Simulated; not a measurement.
## H-type MoSSe bilayer (3R stacking): dipole of the cell against applied field, fitted and tested on a withheld row

System: H-type MoSSe bilayer (3R stacking), 2 Se, 2 Mo and 2 S in the cell. Cell as run: a = 3.218, b = 3.218, c = 27.424 Å, angles 90.0, 90.0, 120.0°, 6 atoms. From the study “H-type MoSSe bilayer (3R stacking) in a perpendicular field”.

Method: plane-wave DFT, PBE-D4, built-in PAW; response to a field along the normal, atoms held. The program's warnings: xc potential rough in thin density. Semilocal functionals give gaps that are too small, and excitons are not included. The field series itself is without spin-orbit coupling.

Results; the value marked ? is withheld:

```
applied field (V/Å)  dipole of the cell (e·Å)
              -0.25                   -0.1993
              -0.03                   -0.0817
                  0                   -0.0657
               0.03                   -0.0496
               0.15                         ?
               0.25                    0.0683
```

Choose a law, fit it, and give the withheld dipole of the cell (applied field = 0.15 V/Å).

**Law.** In a weak field the induced dipole is proportional to the field, so the points should lie on a straight line whose intercept is the permanent dipole. In symbols, p = c0 + c1 F, with dipole of the cell in e·Å.

**Fit.** Least squares on 5 rows: the means are 0 for F and -0.0656 for the value; the sums about the means are Sxx = 0.1268 and Sxy = 0.067863. So c1 = Sxy/Sxx = 0.535197 and c0 = -0.0656 − c1 × 0 = -0.0656.

| applied field (V/Å) | computed | fit | computed − fit |
| --- | --- | --- | --- |
| -0.25 | -0.1993 | -0.19940 | 0.00010 |
| -0.03 | -0.0817 | -0.08166 | -0.00004 |
| 0 | -0.0657 | -0.06560 | -0.00010 |
| 0.03 | -0.0496 | -0.04954 | -0.00006 |
| 0.25 | 0.0683 | 0.06820 | 0.00010 |

The slope, 0.535 e Å²/V, is the response of the cell; times 14.40 eV Å it is a polarisability volume α of 7.71 Å³. Over the cell's area of 8.971 Å², 4πα/A = 10.8 Å, which in a slab model is d (1 − 1/ε).

**Prediction.** At applied field = 0.15 V/Å the law predicts 0.01468 e·Å. The computed value is 0.0147 e·Å, within one unit of its last digit of the prediction. The row lies between fitted rows, so this is an interpolation. The miss is of the size of the rounding of the printed values.

Measured cost of this study's runs, whether or not they are used above (PBE-D4, MoSeS, 6 atoms, k-mesh 18×18×1, cutoff 420 eV), all on 4 threads of Intel Xeon Platinum 8259CL at 2.50GHz (Skylake/Cascade Lake), shared host:

| run | runs | wall time |
| --- | --- | --- |
| SCF, bands and DOS | 2 | 43 to 51 s each |
| SCF and bands | 4 | 26 to 29 s each |

[Logs are printed without paths, hosts, clocks, repeated set-up lines and the standing remarks that a program may print on its own settings, such as how far it seeks lower states.]

[Hosts, paths, dates, database ids (printed as entryN), source tags and the programs' standing remarks are cut or masked in the printed files.]

[Maps of the electrostatic potential energy from the program leave out the sawtooth potential of an applied field or a dipole correction, so their vacuum need not be flat; planar profiles and work functions include it.]
